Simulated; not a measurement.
**Li2O (111) on Al(111): work function and capacitance**

Aim: how a film of Li2O (111) changes the work function of Al(111), and how thick it looks to a field.

Method: plane-wave DFT, PBE-D3(BJ), built-in PAW.

### Step 1. Starting point

The cell holds 16 atoms: 16 Al. Cell: a = 5.658 Å, b = 5.658 Å, c = 25.083 Å, α = 90.0°, β = 90.0°, γ = 120.0°. Vacuum lies along c.

### Step 2. The bare metal

The metal alone, strained to the film's lattice, gives the work function from which the change is counted. The dipole correction removes the false field that a one-sided slab makes across the periodic vacuum, so each face gets a flat vacuum level of its own.

input.yaml reads:

```yaml
crystal:
  lattice:
    - [5.6583213099, 0.0, 0.0]
    - [-2.8291606562, 4.9002499864, 0.0]
    - [0.0, 0.0, 25.0833969984]
  atoms:
    - { symbol: Al, position: [0.0, 0.0, 0.358803076] }
    - { symbol: Al, position: [0.0, 0.5, 0.358803076] }
    - { symbol: Al, position: [0.5, 0.0, 0.358803076] }
    - { symbol: Al, position: [0.5, 0.5, 0.358803076] }
    - { symbol: Al, position: [0.33333333, 0.16666667, 0.4529343587] }
    - { symbol: Al, position: [0.33333333, 0.66666667, 0.4529343587] }
    - { symbol: Al, position: [0.83333333, 0.16666667, 0.4529343587] }
    - { symbol: Al, position: [0.83333333, 0.66666667, 0.4529343587] }
    - { symbol: Al, position: [0.16666667, 0.33333333, 0.5470656413] }
    - { symbol: Al, position: [0.16666667, 0.83333333, 0.5470656413] }
    - { symbol: Al, position: [0.66666667, 0.33333333, 0.5470656413] }
    - { symbol: Al, position: [0.66666667, 0.83333333, 0.5470656413] }
    - { symbol: Al, position: [0.0, 0.0, 0.641196924] }
    - { symbol: Al, position: [0.0, 0.5, 0.641196924] }
    - { symbol: Al, position: [0.5, 0.0, 0.641196924] }
    - { symbol: Al, position: [0.5, 0.5, 0.641196924] }
kpoints:
  mp_grid: { grid: [6, 6, 1] }
hamiltonian:
  xc: pbe
  dispersion: d3bj
scf:
  occupations: { method: fermi_dirac, width: 0.1 }
  convergence: { dr2_threshold: 1.0e-09 }
efield:
  axis: 3
  dipole_correction: true
  ramp_position: 0.97
  ramp_width: 0.06
relax:
  f_tol: 0.005
  max_steps: 90
  constraints: [{ sites: [0, 1, 2, 3, 4, 5, 6, 7] }]
output:
  write_potential: true
  write_density: true
  volumetric_format: npy
```

Run with:

```bash
dft run input.yaml --threads 4 --pin off --max-ram 8192MiB --backend cpu --events-out ev --progress --plain --runs-dir out
```

Numbers of over 12 decimals in the logs are rounded to 6 here.

The program printed:

```text
Engine: dft, aarch64-unknown-linux-gnu
Pseudopotentials: kind: paw
Pseudopotential: Al, paw, valence charge 3, recommended cutoff 420 eV (normal), Al.paw
Functional definition: PBE
  parameter kappa = 0.804
  parameter beta = 0.066725
  exchange = pbe_x(kappa = kappa, mu = beta*pi^2/3)
  correlation = pbe_c(beta = beta)
Crystal: 16 atoms, lattice volume = 695.492 Å³
Basis set: ecut = 420 eV, 13619 PW (Γ), exchange–correlation on 80×80×360 points (8 copies of the dense FFT grid, shifted against one another)
Bands: 40, of which v1, the nominal top of the filled ones, is band 24 counted from 1 (23 counted from 0)
Symmetry: 24 space group operations
k-points: 7 of 36 (time reversal used)
Non-local potential: Al, projectors of the file, l = 0: 2, l = 1: 2, l = 2: 1
PAW form: soft (Blöchl's): semilocal exchange-correlation on the pseudo side does not see the compensation charge
PAW one-centre angular grid: Al, 110 points (default); XC on 64 Gauss nodes
Initial density: superposition of atomic densities (neutral atoms: chi_scale 0, normalization atom), corrected by the library's trained network
Initial wavefunctions: pseudopotential atomic-orbital guess
Functional: x = pbe(κ = 0.804, μ = 0.219515), c = pbe(β = 0.066725)
SCF iter   1: F=—  HF=-8601.326789 eV  |F-HF|=—  |Δ(HF+E_count)|=         —  Δρ=1.50e-3  dr2=2.23e-1  ethr=1.77e-3  p=0.000 e·Å  D=1.23e-14 V/Å  ΔV_dip=-0.00 eV  dr2_dipole=5.94e-7  V_vac-E_F(+/−)=4.00/4.00 eV  ⟨swp⟩=10.9  Hψ=1726  notcnv=0  defer=1
efield: sawtooth ramp at fractional position 0.9700 (set: `efield.ramp_position`, or a place that a band, a saddle search or an elastic batch's reference lends), width 0.0600; the density the first Hamiltonian is built on has a dipole p = 0.000 e·Å; the dipole correction subtracts the counter field D = 1.23e-14 V/Å, which shifts the + side's vacuum level by -0.00 eV against the − side's; the planar-averaged density in the ramp window peaks in size at 8.1e-6 e/Å³
preconditioner: auto → LDOS  [metal: Δε(μ)=0.049 eV  Ē_g=6.272 eV  σ=0.100 eV  W_gap=0.12  n_scr=66 (ndim 8)  ℏωp=9.8 eV  f_vac=0.517  D(μ)=7.59/eV (n_scr^D=40)  β→1.0]
SCF iter   2: F=—  HF=-8601.311010 eV  |F-HF|=—  |Δ(HF+E_count)|=   1.58e-2  Δρ=4.31e-4  dr2=2.14e-3  ethr=4.65e-4  p=-0.000 e·Å  D=-1.73e-5 V/Å  ΔV_dip=0.00 eV  dr2_dipole=4.43e-7  V_vac-E_F(+/−)=4.09/4.09 eV  ⟨swp⟩=2.6  Hψ=363  notcnv=0  defer=1
SCF iter   3: F=—  HF=-8601.311693 eV  |F-HF|=—  |Δ(HF+E_count)|=   6.83e-4  Δρ=1.30e-4  dr2=3.96e-4  ethr=4.45e-6  p=-0.000 e·Å  D=-5.67e-6 V/Å  ΔV_dip=0.00 eV  dr2_dipole=5.66e-9  V_vac-E_F(+/−)=4.09/4.09 eV  ⟨swp⟩=3.1  Hψ=587  notcnv=0  defer=1
SCF iter   4: F=—  HF=-8601.311715 eV  |F-HF|=—  |Δ(HF+E_count)|=   2.21e-5  Δρ=2.97e-5  dr2=2.18e-5  ethr=8.25e-7  p=-0.000 e·Å  D=-2.75e-6 V/Å  ΔV_dip=0.00 eV  dr2_dipole=1.21e-9  V_vac-E_F(+/−)=4.10/4.10 eV  ⟨swp⟩=3.0  Hψ=480  notcnv=0  defer=1
SCF iter   5: F=—  HF=-8601.311450 eV  |F-HF|=—  |Δ(HF+E_count)|=   2.64e-4  Δρ=7.97e-6  dr2=5.73e-7  ethr=4.54e-8  p=-0.000 e·Å  D=-1.03e-6 V/Å  ΔV_dip=0.00 eV  dr2_dipole=6.46e-11  V_vac-E_F(+/−)=4.10/4.10 eV  ⟨swp⟩=2.1  Hψ=423  notcnv=0  defer=1
SCF iter   6: F=—  HF=-8601.311462 eV  |F-HF|=—  |Δ(HF+E_count)|=   1.18e-5  Δρ=2.06e-6  dr2=6.42e-8  ethr=1.19e-9  p=-0.000 e·Å  D=-3.90e-7 V/Å  ΔV_dip=0.00 eV  dr2_dipole=3.03e-12  V_vac-E_F(+/−)=4.10/4.10 eV  ⟨swp⟩=2.3  Hψ=486  notcnv=0  defer=1
SCF iter   7: F=—  HF=-8601.311462 eV  |F-HF|=—  |Δ(HF+E_count)|=   1.10e-7  Δρ=3.04e-7  dr2=2.15e-9  ethr=1.34e-10  p=-0.000 e·Å  D=-6.53e-8 V/Å  ΔV_dip=0.00 eV  dr2_dipole=1.34e-13  V_vac-E_F(+/−)=4.10/4.10 eV  ⟨swp⟩=2.3  Hψ=444  notcnv=0  defer=1
SCF iter   8: F=-8601.311462 eV  HF=-8601.311462 eV  |F-HF|=1.24e-10  |Δ(HF+E_count)|=   2.74e-9  Δρ=3.90e-8  dr2=4.43e-11  ethr=2.08e-12  p=-0.000 e·Å  D=-2.32e-8 V/Å  ΔV_dip=0.00 eV  dr2_dipole=9.44e-14  V_vac-E_F(+/−)=4.10/4.10 eV  ⟨swp⟩=9.3  Hψ=1663  notcnv=0
SCF 1 converged in 8 iterations: F = -8601.311462 eV  dr2 = 4.43e-11
  greatest PAW one-centre occupation: 0.461 electrons in one spin orbital (limit 2), on the Al atom at site 3 (counted from 0), in its partial waves of l = 0
relax step   1: F+E_penalty+E_count = -8601.31146242 eV  Δ(F+E_penalty+E_count) = +0.000e0 eV  max|allowed force component| = 1.409e-1 eV/Å  Δτ_max = 0.0000 Å  (8 SCF iters, accepted)
Initial density: handed on by an earlier stage of this run
Initial wavefunctions: those handed on with the density
iter 1 solved again at ethr=1.06e-3 eV; its pass at ethr=3.10e-3 eV (dr2=5.08e-1 eV) is discarded
SCF iter   1: F=—  HF=-8601.393453 eV  |F-HF|=—  |Δ(HF+E_count)|=         —  Δρ=2.64e-3  dr2=5.13e-1  ethr=1.06e-3  p=-0.000 e·Å  D=-2.47e-8 V/Å  ΔV_dip=0.00 eV  dr2_dipole=4.36e-2  V_vac-E_F(+/−)=4.11/4.11 eV  ⟨swp⟩=1.3  Hψ=1337  notcnv=0  defer=2
efield: sawtooth ramp at fractional position 0.9700 (set: `efield.ramp_position`, or a place that a band, a saddle search or an elastic batch's reference lends), width 0.0600; the density the first Hamiltonian is built on has a dipole p = -0.000 e·Å; the dipole correction subtracts the counter field D = -2.47e-8 V/Å, which shifts the + side's vacuum level by +0.00 eV against the − side's; the planar-averaged density in the ramp window peaks in size at 2.2e-7 e/Å³
preconditioner: auto → LDOS  [metal: Δε(μ)=0.003 eV  Ē_g=6.346 eV  σ=0.100 eV  W_gap=0.01  n_scr=66 (ndim 8)  ℏωp=9.8 eV  f_vac=0.522  D(μ)=8.03/eV (n_scr^D=40)  β→1.0]
SCF iter   2: F=—  HF=-8601.350606 eV  |F-HF|=—  |Δ(HF+E_count)|=   4.28e-2  Δρ=8.11e-4  dr2=2.02e-2  ethr=1.06e-3  p=0.001 e·Å  D=2.79e-4 V/Å  ΔV_dip=-0.01 eV  dr2_dipole=4.51e-3  V_vac-E_F(+/−)=4.05/4.06 eV  ⟨swp⟩=2.4  Hψ=301  notcnv=0  defer=2
SCF iter   3: F=—  HF=-8601.351999 eV  |F-HF|=—  |Δ(HF+E_count)|=   1.39e-3  Δρ=2.42e-4  dr2=1.47e-3  ethr=4.21e-5  p=-0.000 e·Å  D=-1.95e-5 V/Å  ΔV_dip=0.00 eV  dr2_dipole=1.71e-5  V_vac-E_F(+/−)=4.04/4.04 eV  ⟨swp⟩=2.1  Hψ=384  notcnv=0  defer=2
SCF iter   4: F=—  HF=-8601.351965 eV  |F-HF|=—  |Δ(HF+E_count)|=   3.43e-5  Δρ=5.37e-5  dr2=7.56e-5  ethr=3.07e-6  p=-0.000 e·Å  D=-4.44e-5 V/Å  ΔV_dip=0.00 eV  dr2_dipole=1.13e-6  V_vac-E_F(+/−)=4.05/4.04 eV  ⟨swp⟩=2.9  Hψ=482  notcnv=0  defer=2
SCF iter   5: F=—  HF=-8601.351748 eV  |F-HF|=—  |Δ(HF+E_count)|=   2.17e-4  Δρ=1.60e-5  dr2=2.17e-6  ethr=1.58e-7  p=-0.001 e·Å  D=-1.59e-4 V/Å  ΔV_dip=0.00 eV  dr2_dipole=2.42e-7  V_vac-E_F(+/−)=4.05/4.04 eV  ⟨swp⟩=2.3  Hψ=434  notcnv=0  defer=2
[...]
SCF iter   6: F=—  HF=-8601.354226 eV  |F-HF|=—  |Δ(HF+E_count)|=   6.10e-8  Δρ=4.84e-7  dr2=7.35e-9  ethr=3.04e-10  p=-0.001 e·Å  D=-2.98e-4 V/Å  ΔV_dip=0.01 eV  dr2_dipole=8.98e-10  V_vac-E_F(+/−)=4.06/4.05 eV  ⟨swp⟩=2.9  Hψ=418  notcnv=0  defer=2
SCF iter   7: F=-8601.354226 eV  HF=-8601.354226 eV  |F-HF|=2.86e-10  |Δ(HF+E_count)|=   8.84e-9  Δρ=1.08e-7  dr2=2.62e-10  ethr=2.08e-12  p=-0.001 e·Å  D=-2.98e-4 V/Å  ΔV_dip=0.01 eV  dr2_dipole=4.45e-12  V_vac-E_F(+/−)=4.06/4.05 eV  ⟨swp⟩=9.1  Hψ=1621  notcnv=0
SCF 3 converged in 7 iterations: F = -8601.354226 eV  dr2 = 2.62e-10
relax step   3: F+E_penalty+E_count = -8601.35422560 eV  Δ(F+E_penalty+E_count) = -2.460e-3 eV  max|allowed force component| = 7.814e-3 eV/Å  Δτ_max = 0.0194 Å  (7 SCF iters, accepted)
SCF iter   1: F=—  HF=-8601.354417 eV  |F-HF|=—  |Δ(HF+E_count)|=         —  Δρ=6.78e-5  dr2=2.69e-4  ethr=1.05e-5  p=-0.001 e·Å  D=-2.98e-4 V/Å  ΔV_dip=0.01 eV  dr2_dipole=3.69e-8  V_vac-E_F(+/−)=4.06/4.05 eV  ⟨swp⟩=2.0  Hψ=590  notcnv=0  defer=2
efield: sawtooth ramp at fractional position 0.9700 (set: `efield.ramp_position`, or a place that a band, a saddle search or an elastic batch's reference lends), width 0.0600; the density the first Hamiltonian is built on has a dipole p = -0.001 e·Å; the dipole correction subtracts the counter field D = -2.98e-4 V/Å, which shifts the + side's vacuum level by +0.01 eV against the − side's; the planar-averaged density in the ramp window peaks in size at 1.0e-7 e/Å³
preconditioner: auto → LDOS  [metal: Δε(μ)=0.091 eV  Ē_g=6.317 eV  σ=0.100 eV  W_gap=0.22  n_scr=66 (ndim 8)  ℏωp=9.8 eV  f_vac=0.522  D(μ)=7.59/eV (n_scr^D=40)  β→1.0]
SCF iter   2: F=—  HF=-8601.354380 eV  |F-HF|=—  |Δ(HF+E_count)|=   3.75e-5  Δρ=3.39e-5  dr2=2.77e-5  ethr=5.61e-7  p=-0.001 e·Å  D=-3.12e-4 V/Å  ΔV_dip=0.01 eV  dr2_dipole=1.52e-6  V_vac-E_F(+/−)=4.06/4.05 eV  ⟨swp⟩=2.6  Hψ=504  notcnv=0  defer=2
SCF iter   3: F=—  HF=-8601.354259 eV  |F-HF|=—  |Δ(HF+E_count)|=   1.21e-4  Δρ=7.11e-6  dr2=1.79e-6  ethr=5.76e-8  p=-0.001 e·Å  D=-2.75e-4 V/Å  ΔV_dip=0.01 eV  dr2_dipole=2.83e-8  V_vac-E_F(+/−)=4.06/4.05 eV  ⟨swp⟩=2.4  Hψ=411  notcnv=0  defer=2
SCF iter   4: F=—  HF=-8601.354273 eV  |F-HF|=—  |Δ(HF+E_count)|=   1.38e-5  Δρ=1.82e-6  dr2=1.13e-7  ethr=3.72e-9  p=-0.001 e·Å  D=-2.72e-4 V/Å  ΔV_dip=0.01 eV  dr2_dipole=1.04e-9  V_vac-E_F(+/−)=4.06/4.05 eV  ⟨swp⟩=2.7  Hψ=480  notcnv=0  defer=2
SCF iter   5: F=—  HF=-8601.354273 eV  |F-HF|=—  |Δ(HF+E_count)|=   3.33e-8  Δρ=5.10e-7  dr2=5.38e-9  ethr=2.35e-10  p=-0.001 e·Å  D=-2.71e-4 V/Å  ΔV_dip=0.01 eV  dr2_dipole=6.43e-11  V_vac-E_F(+/−)=4.06/4.05 eV  ⟨swp⟩=2.4  Hψ=406  notcnv=0  defer=2
SCF iter   6: F=-8601.354273 eV  HF=-8601.354273 eV  |F-HF|=5.02e-10  |Δ(HF+E_count)|=   1.17e-8  Δρ=1.34e-7  dr2=2.12e-10  ethr=2.08e-12  p=-0.001 e·Å  D=-2.70e-4 V/Å  ΔV_dip=0.01 eV  dr2_dipole=1.07e-11  V_vac-E_F(+/−)=4.06/4.05 eV  ⟨swp⟩=9.4  Hψ=1692  notcnv=0
SCF 4 converged in 6 iterations: F = -8601.354273 eV  dr2 = 2.12e-10
relax step   4: F+E_penalty+E_count = -8601.35427285 eV  Δ(F+E_penalty+E_count) = -4.725e-5 eV  max|allowed force component| = 8.915e-4 eV/Å  Δτ_max = 0.0042 Å  (6 SCF iters, accepted)
NSCF: frozen V_eff on 7 k-points
the search or the solves at the SCF's close seem to have found levels that the self-consistency loop had missed (the run counts 1). By its estimate they hold under 1e-12 electrons; where the run keeps them, the occupations were computed again with them
WARN: The input density's exchange-correlation potential varies sharply where the density is thin. Do not read a vacuum level from v_tot or v_xc, or from such a field of the output density. On a cell that repeats whose density bears no net charge and no dipole along the vacuum's axis use v_es (v_loc + v_h of the components); under efield.dipole_correction with no amplitude use v_es + v_field, which holds any external [...]
SCF converged after 6 iterations
Free energy (F): -8601.354273 eV
Harris-Foulkes:  -8601.354273 eV  (|F-HF|=5.02e-10)
Internal energy: -8601.105884 eV  (E = F + TS)
E sigma→0 (E₀):  -8601.230078 eV
Entropy (-TS):   -0.248389 eV (-15.524 meV/atom)
Fermi energy:    0.535111 eV
Dipole field:    D = -0.000267 V/Å  (p = -0.001028 e·Å, saw-weighted, corrected)
Work function:   Φ+ = 4.0573 eV   Φ− = 4.0506 eV
Levels:          The Fermi level and band energies are counted from a zero that moves with the ramp; work functions are not
--- Per-component energies (eV) ---
  E_band       = -177.115063
  E_kinetic    = 355.798516
  E_local      = -12422.345432  (includes V_loc(G=0)·N_el)
  E_nonlocal   = 167.450719
  E_hartree    = 6117.899116
  E_xc         = -629.690457
  E_vxc        = -455.044663  (∫ρ·V_xc dr)
  E_paw        = -7477.555366  (= ΣΔE_a)
  E_vpaw       = -58.771823  (= ΣTr[D̂ρ^β])
  E_aug_tail   = -0.000034  (compensation charges beyond the density's cutoff)
  E_efield     = 0.000000  (sawtooth field / dipole correction)
  E_vefield    = -0.000656  (∫n·V_field dr)
  E_ewald      = 5291.505623
  E_disp       = -4.168568  (pairwise vdW)
  E_smearing   = -0.248389  (= −TS)
  E_closure    = 0.000000  (closes the sum)
  Σ components = -8601.354273   (vs F -8601.354273, Δ=0.00e0)
--- Forces (eV/Å), atoms counted from 1 ---
  atom   1  Al     0.00000000    -0.00000000     0.09415667
  atom   2  Al     0.00000000    -0.00000000     0.09415667
  atom   3  Al     0.00000000    -0.00000000     0.09415667
  atom   4  Al     0.00000000    -0.00000000     0.09415667
  atom   5  Al    -0.00000000     0.00000000    -0.09384196
  atom   6  Al    -0.00000000     0.00000000    -0.09384196
  atom   7  Al    -0.00000000    -0.00000000    -0.09384196
  atom   8  Al    -0.00000000    -0.00000000    -0.09384196
  atom   9  Al     0.00000000     0.00000000     0.00057525
  atom  10  Al    -0.00000000     0.00000000     0.00057525
  atom  11  Al    -0.00000000     0.00000000     0.00057525
  atom  12  Al    -0.00000000     0.00000000     0.00057525
  atom  13  Al    -0.00000000     0.00000000    -0.00089146
  atom  14  Al    -0.00000000     0.00000000    -0.00089146
  atom  15  Al    -0.00000000     0.00000000    -0.00089146
  atom  16  Al    -0.00000000     0.00000000    -0.00089146
  max |Σ_I F_I| component: 5.99e-6 eV/Å
--- Band table (eV; the first three rows and the last of 7) ---
  k-point 0: bands = [... 20 lower, -1.4146, -1.4146, -1.4146, -0.0212, 0.4971, 0.4971, 0.4971, 0.6443, ... 12 higher]
  k-point 1: bands = [... 20 lower, -0.8438, -0.6333, -0.6333, -0.1349, -0.1349, 0.1381, 0.4020, 1.0849, ... 12 higher]
  k-point 2: bands = [... 20 lower, -0.3876, -0.3876, 0.2077, 0.6097, 0.8320, 0.8320, 1.2537, 1.4799, ... 12 higher]
  k-point 6: bands = [... 20 lower, -1.0456, -0.1147, -0.1123, 1.0069, 1.7390, 1.7390, 1.7390, 2.5497, ... 12 higher]
--- Relaxed structure (4 steps of the walk, 4 accepted, 0 SCFs on fresh bases) ---
  F+E_penalty+E_count = -8601.35427285 eV   max|allowed force component| = 8.915e-4 eV/Å
  atoms:
    - { symbol: Al, position: [0.0, 0.0, 0.358803076] }
    - { symbol: Al, position: [5.551115123125783e-17, 0.5, 0.358803076] }
    - { symbol: Al, position: [0.5, 0.0, 0.358803076] }
    - { symbol: Al, position: [0.5, 0.500000, 0.358803076] }
    - { symbol: Al, position: [0.333333, 0.166667, 0.452934] }
    - { symbol: Al, position: [0.333333, 0.666667, 0.452934] }
    - { symbol: Al, position: [0.833333, 0.166667, 0.452934] }
    - { symbol: Al, position: [0.833333, 0.666667, 0.452934] }
    - { symbol: Al, position: [0.166667, 0.333333, 0.543680] }
    - { symbol: Al, position: [0.166667, 0.833333, 0.543680] }
    - { symbol: Al, position: [0.666667, 0.333333, 0.543680] }
    - { symbol: Al, position: [0.666667, 0.833333, 0.543680] }
    - { symbol: Al, position: [-2.7062408586109357e-18, 0, 0.636435] }
    - { symbol: Al, position: [5.551115123125783e-17, 0.5, 0.636435] }
    - { symbol: Al, position: [0.5, 0.0, 0.636435] }
    - { symbol: Al, position: [0.5, 0.500000, 0.636435] }
```

Elapsed: 27 s, on 4 threads of Arm Neoverse N1, shared host; peak memory 1 GiB; 1.8 min of CPU time.

Step by step:

```
step  energy less that of the first step (eV)  largest force component (eV/Å)
   1                                   0.0000                          0.1409
   2                                  -0.0403                          0.0734
   3                                  -0.0428                          0.0078
   4                                  -0.0428                          0.0009
```

The run keeps the 24 symmetry operations that it works with, so distortions that break them were not tested.

The atoms that moved most (Å):

```
atom     dx     dy      dz  length
Al13  0.000  0.000  -0.119   0.119
Al14  0.000  0.000  -0.119   0.119
Al15  0.000  0.000  -0.119   0.119
Al16  0.000  0.000  -0.119   0.119
 Al9  0.000  0.000  -0.085   0.085
Al10  0.000  0.000  -0.085   0.085
Al11  0.000  0.000  -0.085   0.085
Al12  0.000  0.000  -0.085   0.085
```

Numbers from this step:

```
energy at zero smearing   : -8601.2301 eV
work function, upper face : 4.057 eV
dipole along the normal   : -0.001028 e·Å
```

Running mean over 2.361 and then 2.667 Å of the planar mean; the ramp of the sawtooth is left out. Table of electron's electrostatic potential energy less the Fermi level by z:

z (Å), electron's electrostatic potential energy less the Fermi level (eV) and a bar from the least value:
```
      3.5       4.05 ##############################
      4.0       4.05 ##############################
      4.5       4.04 ##############################
      5.0       4.02 ##############################
      5.5       3.93 ##############################
      6.0       3.66 #############################
      6.5       3.00 ##########################
      7.0       1.90 #######################
      7.5       0.45 ##################
      8.0      -1.10 #############
      8.5      -2.54 ########
      9.0      -3.66 ####
      9.5      -4.34 ##
     10.0      -4.61 #
     10.5      -4.70 #
     11.0      -4.76 
     11.5      -4.84 
     12.0      -4.89 
     12.5      -4.90 
     13.0      -4.91 
     13.5      -4.88 
     14.0      -4.84 
     14.5      -4.78 
     15.0      -4.69 #
     15.5      -4.38 ##
     16.0      -3.65 ####
     16.5      -2.47 ########
     17.0      -0.99 #############
     17.5       0.56 ##################
     18.0       2.00 #######################
     18.5       3.07 ###########################
     19.0       3.69 #############################
     19.5       3.95 ##############################
     20.0       4.02 ##############################
     20.5       4.05 ##############################
     21.0       4.05 ##############################
     21.5       4.06 ##############################
     22.0       4.06 ##############################
```

The relaxation took 4 steps and lowered the energy by 0.043 eV; the largest force on the free atoms ends at 8.9e-4 eV/Å.

The work function of the upper face is 4.06 eV.

(Part 1 of 7 ends here.)

[Logs are printed without paths, hosts, clocks, repeated set-up lines and the standing remarks that a program may print on its own settings, such as how far it seeks lower states.]

[Hosts, paths, dates, database ids (printed as entryN), source tags and the programs' standing remarks are cut or masked in the printed files.]

[Maps of the electrostatic potential energy from the program leave out the sawtooth potential of an applied field or a dipole correction, so their vacuum need not be flat; planar profiles and work functions include it.]
